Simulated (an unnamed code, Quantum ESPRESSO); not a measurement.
# Band offsets of the BP/GaN(110) superlattice, 5 + 5 layers, a = 4.459 Å, part 3 of 7

Aim: valence and conduction offsets of the BP/GaN(110) superlattice, 5 + 5 layers, a = 4.459 Å from the line-up of mean potentials.

Quantum ESPRESSO 7.5; plane-wave DFT, LDA, GBRV ultrasoft pseudopotentials; cross-check by the unnamed code with PAW datasets.

So far. Step 3 (SCF with pw.x of bulk BP): The run needed 9 iterations to bring the estimated error under 1e-07 Ry. Step 6 (Macroscopic average of bulk BP): In a crystal the running mean should be flat; that of average.x keeps a ripple of 0.27 eV. The line-up therefore uses an exact Fourier window on the same potential.

## (7) SCF with pw.x of bulk GaN

System of this step: GaN, zinc blende at a = 4.459 Å. Symmetry: F-43m, No. 216, cubic system. The conventional cell has a = 4.459 Å, b = 4.459 Å, c = 4.459 Å, α = 90.00°, β = 90.00°, γ = 90.00°. Nearest to Ga lie 4 N at 1.93 Å. Nearest to N lie 4 Ga at 1.93 Å. Farther neighbours and most contacts between anions are not listed.

File b.in:

```
&control
  prefix = 'b'
  outdir = './out'
  pseudo_dir = './pseudo'
  calculation = 'scf'
  tprnfor = .true.
/
&system
  ibrav = 0
  nat = 4
  ntyp = 2
  ecutwfc = 40
  ecutrho = 200
  occupations = 'smearing'
  smearing = 'fd'
  degauss = 0.002
/
&electrons
  conv_thr = 1e-07
  mixing_beta = 0.5
  electron_maxstep = 120
/
ATOMIC_SPECIES
  Ga  69.7230  ga_lda_v1.4.uspp.F.UPF
  N   14.0070  n_lda_v1.2.uspp.F.UPF
CELL_PARAMETERS angstrom
  4.45900000000000 0.00000000000000 0.00000000000000
  0.00000000000000 3.15298913731081 0.00000000000000
  0.00000000000000 0.00000000000000 3.15298913731081
ATOMIC_POSITIONS crystal
  Ga  0.000000000000 0.000000000000 0.000000000000
  N   0.250000000000 0.500000000000 0.000000000000
  Ga  0.500000000000 0.500000000000 0.500000000000
  N   0.750000000000 0.000000000000 0.500000000000
K_POINTS automatic
  6 8 8 0 0 0
```

Started as:

```
$ OMP_NUM_THREADS=1 mpirun -n 2 pw.x -nk 2 -in b.in > b.out
```

Log:

```text
[banner, memory and clock lines left out]
Program PWSCF v.7.5 starts

          URL

     Found identity + ( -0.5000 -0.5000 -0.5000) symmetry
     This is a supercell, fractional translations are disabled
     Message from routine setup:
     using ibrav=0 with symmetry is DISCOURAGED, use correct ibrav instead

     G-vector sticks info

     bravais-lattice index     =            0
     lattice parameter (alat)  =       8.4263  a.u.
     unit-cell volume          =     299.1431 (a.u.)^3
     number of atoms/cell      =            4
     number of atomic types    =            2
     number of electrons       =        48.00
     number of Kohn-Sham states=           29
     kinetic-energy cutoff     =      40.0000  Ry
     charge density cutoff     =     200.0000  Ry
     scf convergence threshold =      1.0E-07
     mixing beta               =       0.5000
     number of iterations used =            8  plain     mixing
     Exchange-correlation= SLA  PZ   NOGX NOGC
                           (   1   1   0   0   0   0   0)

     celldm(1)=   8.426289  celldm(2)=   0.000000  celldm(3)=   0.000000
     celldm(4)=   0.000000  celldm(5)=   0.000000  celldm(6)=   0.000000

     crystal axes: (cart. coord. in units of alat)
               a(1) = (   1.000000   0.000000   0.000000 )
               a(2) = (   0.000000   0.707107   0.000000 )
               a(3) = (   0.000000   0.000000   0.707107 )

     reciprocal axes: (cart. coord. in units 2 pi/alat)
               b(1) = (  1.000000  0.000000  0.000000 )
               b(2) = (  0.000000  1.414214  0.000000 )
               b(3) = (  0.000000  0.000000  1.414214 )

     PseudoPot. # 1 for Ga read from file:
     ./pseudo/ga_lda_v1.4.uspp.F.UPF
     Pseudo is Ultrasoft + core correction, Zval = 19.0
     Generated by new atomic code, or converted to UPF format
     Using radial grid of  871 points,  6 beta functions with:
                l(1) =   0
                l(2) =   0
                l(3) =   1
                l(4) =   1
                l(5) =   2
                l(6) =   2
     Q(r) pseudized with  8 coefficients,  rinner =    1.250   1.250   1.250
                                                       1.250   1.250

     PseudoPot. # 2 for N  read from file:
     ./pseudo/n_lda_v1.2.uspp.F.UPF
     Pseudo is Ultrasoft + core correction, Zval =  5.0
     Generated by new atomic code, or converted to UPF format
     Using radial grid of  729 points,  4 beta functions with:
                l(1) =   0
                l(2) =   0
                l(3) =   1
                l(4) =   1
     Q(r) pseudized with  8 coefficients,  rinner =    0.900   0.900   0.900

     atomic species   valence    mass     pseudopotential
     Ga               19.00    69.72300     Ga( 1.00)
     N                 5.00    14.00700     N ( 1.00)

      8 Sym. Ops. (no inversion) found

   Cartesian axes

     site n.     atom                  positions (alat units)
         1        Ga     tau(   1) = (   0.0000000   0.0000000   0.0000000  )
         2        N      tau(   2) = (   0.2500000   0.3535534   0.0000000  )
         3        Ga     tau(   3) = (   0.5000000   0.3535534   0.3535534  )
         4        N      tau(   4) = (   0.7500000   0.0000000   0.3535534  )

     number of k points=    60  Fermi-Dirac smearing, width (Ry)=  0.0020
                       cart. coord. in units 2pi/alat
        k(    1) = (   0.0000000   0.0000000   0.0000000), wk =   0.0052083
        k(    2) = (   0.0000000   0.0000000   0.1767767), wk =   0.0208333
        k(    3) = (   0.0000000   0.0000000   0.3535534), wk =   0.0208333
        k(    4) = (   0.0000000   0.0000000   0.5303301), wk =   0.0208333
        k(    5) = (   0.0000000   0.0000000  -0.7071068), wk =   0.0104167
        k(    6) = (   0.0000000   0.1767767   0.1767767), wk =   0.0208333
        k(    7) = (   0.0000000   0.1767767   0.3535534), wk =   0.0416667
        k(    8) = (   0.0000000   0.1767767   0.5303301), wk =   0.0416667
        k(    9) = (   0.0000000   0.1767767  -0.7071068), wk =   0.0208333
        k(   10) = (   0.0000000   0.3535534   0.3535534), wk =   0.0208333
        k(   11) = (   0.0000000   0.3535534   0.5303301), wk =   0.0416667
        k(   12) = (   0.0000000   0.3535534  -0.7071068), wk =   0.0208333
        k(   13) = (   0.0000000   0.5303301   0.5303301), wk =   0.0208333
        k(   14) = (   0.0000000   0.5303301  -0.7071068), wk =   0.0208333
        k(   15) = (   0.0000000  -0.7071068  -0.7071068), wk =   0.0052083
        k(   16) = (   0.1666667   0.0000000   0.0000000), wk =   0.0104167
        k(   17) = (   0.1666667   0.0000000   0.1767767), wk =   0.0416667
        k(   18) = (   0.1666667   0.0000000   0.3535534), wk =   0.0416667
        k(   19) = (   0.1666667   0.0000000   0.5303301), wk =   0.0416667
        k(   20) = (   0.1666667   0.0000000  -0.7071068), wk =   0.0208333
        k(   21) = (   0.1666667   0.1767767   0.1767767), wk =   0.0416667
        k(   22) = (   0.1666667   0.1767767   0.3535534), wk =   0.0833333
        k(   23) = (   0.1666667   0.1767767   0.5303301), wk =   0.0833333
        k(   24) = (   0.1666667   0.1767767  -0.7071068), wk =   0.0416667
        k(   25) = (   0.1666667   0.3535534   0.3535534), wk =   0.0416667
        k(   26) = (   0.1666667   0.3535534   0.5303301), wk =   0.0833333
        k(   27) = (   0.1666667   0.3535534  -0.7071068), wk =   0.0416667
        k(   28) = (   0.1666667   0.5303301   0.5303301), wk =   0.0416667
        k(   29) = (   0.1666667   0.5303301  -0.7071068), wk =   0.0416667
        k(   30) = (   0.1666667  -0.7071068  -0.7071068), wk =   0.0104167
        k(   31) = (   0.3333333   0.0000000   0.0000000), wk =   0.0104167
        k(   32) = (   0.3333333   0.0000000   0.1767767), wk =   0.0416667
        k(   33) = (   0.3333333   0.0000000   0.3535534), wk =   0.0416667
        k(   34) = (   0.3333333   0.0000000   0.5303301), wk =   0.0416667
        k(   35) = (   0.3333333   0.0000000  -0.7071068), wk =   0.0208333
        k(   36) = (   0.3333333   0.1767767   0.1767767), wk =   0.0416667
        k(   37) = (   0.3333333   0.1767767   0.3535534), wk =   0.0833333
        k(   38) = (   0.3333333   0.1767767   0.5303301), wk =   0.0833333
        k(   39) = (   0.3333333   0.1767767  -0.7071068), wk =   0.0416667
        k(   40) = (   0.3333333   0.3535534   0.3535534), wk =   0.0416667
        k(   41) = (   0.3333333   0.3535534   0.5303301), wk =   0.0833333
        k(   42) = (   0.3333333   0.3535534  -0.7071068), wk =   0.0416667
[...]
16.8049  17.7215  18.3985  19.0388  20.4446

          k = 0.3333 0.3536 0.5303 (  1285 PWs)   bands (ev):

   -81.3040 -81.3037 -81.3031 -81.3028 -81.3021 -81.3021  -4.0531  -3.9647
    -2.4169  -2.4087  -2.3615  -2.3148  -2.2446  -2.2173  -2.1500  -2.1313
    -1.0992  -0.3784   4.6159   5.3574   7.0793   8.1820   9.2265   9.3409
    16.9424  17.0013  18.6783  18.6886  20.6757

          k = 0.3333 0.3536-0.7071 (  1280 PWs)   bands (ev):

   -81.3040 -81.3039 -81.3028 -81.3028 -81.3021 -81.3021  -3.9844  -3.9844
    -2.4138  -2.4138  -2.3299  -2.3298  -2.2327  -2.2327  -2.1237  -2.1237
    -0.5635  -0.5635   4.5747   4.5747   7.7959   7.7959   9.0965   9.0965
    16.7641  16.7641  18.6667  18.6667  21.3003

          k = 0.3333 0.5303 0.5303 (  1296 PWs)   bands (ev):

   -81.3040 -81.3037 -81.3036 -81.3031 -81.3025 -81.3023  -3.9674  -3.9292
    -2.4080  -2.3774  -2.3502  -2.2776  -2.2298  -2.2254  -2.1460  -2.1318
    -0.6577  -0.1763   4.9299   5.2879   6.4462   7.4672   8.5101   8.8134
    16.4024  16.7156  18.8839  19.0425  20.7422

          k = 0.3333 0.5303-0.7071 (  1292 PWs)   bands (ev):

   -81.3039 -81.3039 -81.3032 -81.3032 -81.3026 -81.3026  -3.9278  -3.9278
    -2.3963  -2.3963  -2.3074  -2.3074  -2.2125  -2.2124  -2.1316  -2.1315
    -0.2550  -0.2550   4.9405   4.9405   7.0075   7.0075   8.2913   8.2913
    16.3800  16.3800  18.9828  18.9828  21.5575

          k = 0.3333-0.7071-0.7071 (  1284 PWs)   bands (ev):

   -81.3037 -81.3037 -81.3029 -81.3029 -81.3029 -81.3029  -3.9085  -3.9085
    -2.3942  -2.3942  -2.3070  -2.3070  -2.1869  -2.1868  -2.1326  -2.1325
    -0.0976  -0.0976   4.9479   4.9480   7.3745   7.3745   7.3989   7.3989
    16.2601  16.2601  19.0041  19.0041  22.2808

          k =-0.5000 0.0000 0.0000 (  1264 PWs)   bands (ev):

   -81.3025 -81.3024 -81.3022 -81.3022 -81.3021 -81.3021  -4.3189  -4.3189
    -2.3758  -2.3758  -2.3757  -2.3757  -2.3637  -2.3637  -2.1329  -2.1329
    -2.0042  -2.0042   7.5760   7.5760   9.4361   9.4361   9.4361   9.4361
    15.6386  15.6386  18.4236  18.4236  23.0722

          k =-0.5000 0.0000 0.1768 (  1266 PWs)   bands (ev):

   -81.3028 -81.3027 -81.3021 -81.3021 -81.3021 -81.3021  -4.2761  -4.2761
    -2.4178  -2.4177  -2.3845  -2.3844  -2.3028  -2.3027  -2.1318  -2.1317
    -1.8919  -1.8919   6.9814   6.9815   9.4348   9.4348   9.5110   9.5110
    15.9617  15.9617  18.7070  18.7070  21.4945

          k =-0.5000 0.0000 0.3536 (  1258 PWs)   bands (ev):

   -81.3031 -81.3031 -81.3020 -81.3020 -81.3018 -81.3017  -4.1870  -4.1870
    -2.4368  -2.4367  -2.4056  -2.4056  -2.2228  -2.2227  -2.1288  -2.1288
    -1.5632  -1.5632   5.6069   5.6070   9.5978   9.5978   9.6987   9.6987
    16.2339  16.2339  19.1295  19.1295  21.1179

          k =-0.5000 0.0000 0.5303 (  1260 PWs)   bands (ev):

   -81.3040 -81.3040 -81.3017 -81.3017 -81.3017 -81.3016  -4.1181  -4.1181
    -2.4374  -2.4374  -2.4269  -2.4269  -2.1521  -2.1520  -2.1255  -2.1254
    -1.0893  -1.0893   4.2592   4.2592   9.8551   9.8551   9.8974   9.8974
    15.9741  15.9741  19.4806  19.4806  21.3658

          k =-0.5000 0.0000-0.7071 (  1256 PWs)   bands (ev):

   -81.3043 -81.3042 -81.3016 -81.3016 -81.3015 -81.3015  -4.0951  -4.0951
    -2.4357  -2.4357  -2.4357  -2.4357  -2.1240  -2.1240  -2.1240  -2.1240
    -0.8158  -0.8158   3.6638   3.6638   9.9833   9.9833   9.9834   9.9834
    15.7560  15.7560  19.7596  19.7596  21.3748

          k =-0.5000 0.1768 0.1768 (  1268 PWs)   bands (ev):

   -81.3027 -81.3027 -81.3026 -81.3026 -81.3018 -81.3018  -4.2350  -4.2350
    -2.4193  -2.4193  -2.3969  -2.3969  -2.2722  -2.2722  -2.1456  -2.1456
    -1.7724  -1.7724   6.7154   6.7154   8.7704   8.7704   9.8990   9.8990
    16.3694  16.3694  18.9090  18.9090  20.8538

          k =-0.5000 0.1768 0.3536 (  1268 PWs)   bands (ev):

   -81.3032 -81.3032 -81.3024 -81.3024 -81.3018 -81.3018  -4.1494  -4.1494
    -2.4291  -2.4290  -2.3997  -2.3997  -2.2139  -2.2138  -2.1551  -2.1550
    -1.4433  -1.4433   5.6618   5.6618   8.5991   8.5991  10.0326  10.0326
    16.7945  16.7945  19.0203  19.0203  20.6679

          k =-0.5000 0.1768 0.5303 (  1264 PWs)   bands (ev):

   -81.3040 -81.3039 -81.3022 -81.3021 -81.3016 -81.3016  -4.0829  -4.0829
    -2.4318  -2.4318  -2.4066  -2.4066  -2.1539  -2.1539  -2.1536  -2.1535
    -0.9831  -0.9831   4.4064   4.4064   8.9419   8.9419   9.9511   9.9511
    16.6252  16.6252  18.9818  18.9818  21.2016

          k =-0.5000 0.1768-0.7071 (  1268 PWs)   bands (ev):

   -81.3042 -81.3041 -81.3020 -81.3020 -81.3018 -81.3018  -4.0608  -4.0608
    -2.4333  -2.4333  -2.4094  -2.4094  -2.1521  -2.1521  -2.1280  -2.1280
    -0.7214  -0.7214   3.8369   3.8369   9.2482   9.2482   9.7765   9.7765
    16.4524  16.4524  19.0201  19.0201  21.3591

          k =-0.5000 0.3536 0.3536 (  1272 PWs)   bands (ev):

   -81.3033 -81.3033 -81.3029 -81.3029 -81.3018 -81.3018  -4.0703  -4.0703
    -2.4251  -2.4250  -2.3682  -2.3682  -2.1924  -2.1924  -2.1909  -2.1908
    -1.1228  -1.1228   5.5449   5.5449   7.5699   7.5699   9.9194   9.9194
    17.6296  17.6296  18.4831  18.4831  20.5245

          k =-0.5000 0.3536 0.5303 (  1292 PWs)   bands (ev):

   -81.3041 -81.3041 -81.3030 -81.3029 -81.3021 -81.3021  -4.0082  -4.0082
    -2.4206  -2.4206  -2.3507  -2.3506  -2.2012  -2.2012  -2.1590  -2.1590
    -0.7016  -0.7016   4.7824   4.7825   7.5747   7.5747   9.4890   9.4890
    17.7674  17.7674  18.1273  18.1273  20.9003

          k =-0.5000 0.3536-0.7071 (  1296 PWs)   bands (ev):

   -81.3042 -81.3042 -81.3030 -81.3029 -81.3023 -81.3022  -3.9874  -3.9874
    -2.4190  -2.4190  -2.3491  -2.3491  -2.2007  -2.2007  -2.1400  -2.1400
    -0.4727  -0.4727   4.3181   4.3181   7.8702   7.8702   9.1369   9.1369
    17.7525  17.7525  17.9797  17.9797  21.1458

          k =-0.5000 0.5303 0.5303 (  1294 PWs)   bands (ev):

   -81.3038 -81.3038 -81.3035 -81.3034 -81.3023 -81.3023  -3.9483  -3.9483
    -2.4009  -2.4009  -2.3253  -2.3253  -2.2019  -2.2019  -2.1633  -2.1633
    -0.3501  -0.3501   5.0227   5.0227   6.7767   6.7767   8.7021   8.7021
    17.4846  17.4846  18.7707  18.7708  20.8063

          k =-0.5000 0.5303-0.7071 (  1280 PWs)   bands (ev):

   -81.3036 -81.3035 -81.3033 -81.3033 -81.3024 -81.3024  -3.9278  -3.9278
    -2.3912  -2.3912  -2.3286  -2.3286  -2.1927  -2.1926  -2.1567  -2.1567
    -0.1690  -0.1690   4.8994   4.8994   6.8904   6.8904   8.1446   8.1446
    17.3459  17.3459  19.0251  19.0251  21.0056

          k =-0.5000-0.7071-0.7071 (  1296 PWs)   bands (ev):

   -81.3037 -81.3037 -81.3035 -81.3035 -81.3028 -81.3028  -3.9073  -3.9073
    -2.3734  -2.3734  -2.3401  -2.3401  -2.1681  -2.1680  -2.1656  -2.1655
    -0.0161  -0.0161   5.0847   5.0847   7.1246   7.1246   7.1514   7.1514
    17.1865  17.1865  19.5423  19.5423  21.4173

     the Fermi energy is    11.8686 ev

!    total energy              =    -870.42686445 Ry
     estimated scf accuracy    <          2.4E-09 Ry
     smearing contrib. (-TS)   =      -0.00000000 Ry
     internal energy E=F+TS    =    -870.42686445 Ry

     The total energy is F=E-TS. E is the sum of the following terms:
     one-electron contribution =    -666.54561617 Ry
     hartree contribution      =     358.84103618 Ry
     xc contribution           =    -106.50136847 Ry
     ewald contribution        =    -456.22091599 Ry

     convergence has been achieved in   9 iterations

     Forces acting on atoms (cartesian axes, Ry/au):

     atom    1 type  1   force =     0.00000000    0.00000000    0.00000000
     atom    2 type  2   force =    -0.00000033    0.00000000    0.00000000
     atom    3 type  1   force =     0.00000000    0.00000000    0.00000000
     atom    4 type  2   force =     0.00000033    0.00000000    0.00000000

     Total force =     0.000000     Total SCF correction =     0.000003
     SCF correction compared to forces is large: reduce conv_thr to get better values

     XML data file, charge density, pseudopotentials, collected wavefunctions

```

Read from the output:

- free energy: -11842.7608 eV
- Fermi energy: 11.87 eV

[end of part 3 of 7]

[Logs are printed without paths, hosts, clocks, repeated set-up lines and the standing remarks that a program may print on its own settings, such as how far it seeks lower states.]

[Hosts, paths, dates, database ids (printed as entryN), source tags and the programs' standing remarks are cut or masked in the printed files.]

[Maps of the electrostatic potential energy from the unnamed code leave out the sawtooth potential of an applied field or a dipole correction, so their vacuum need not be flat; planar profiles and work functions include it.]
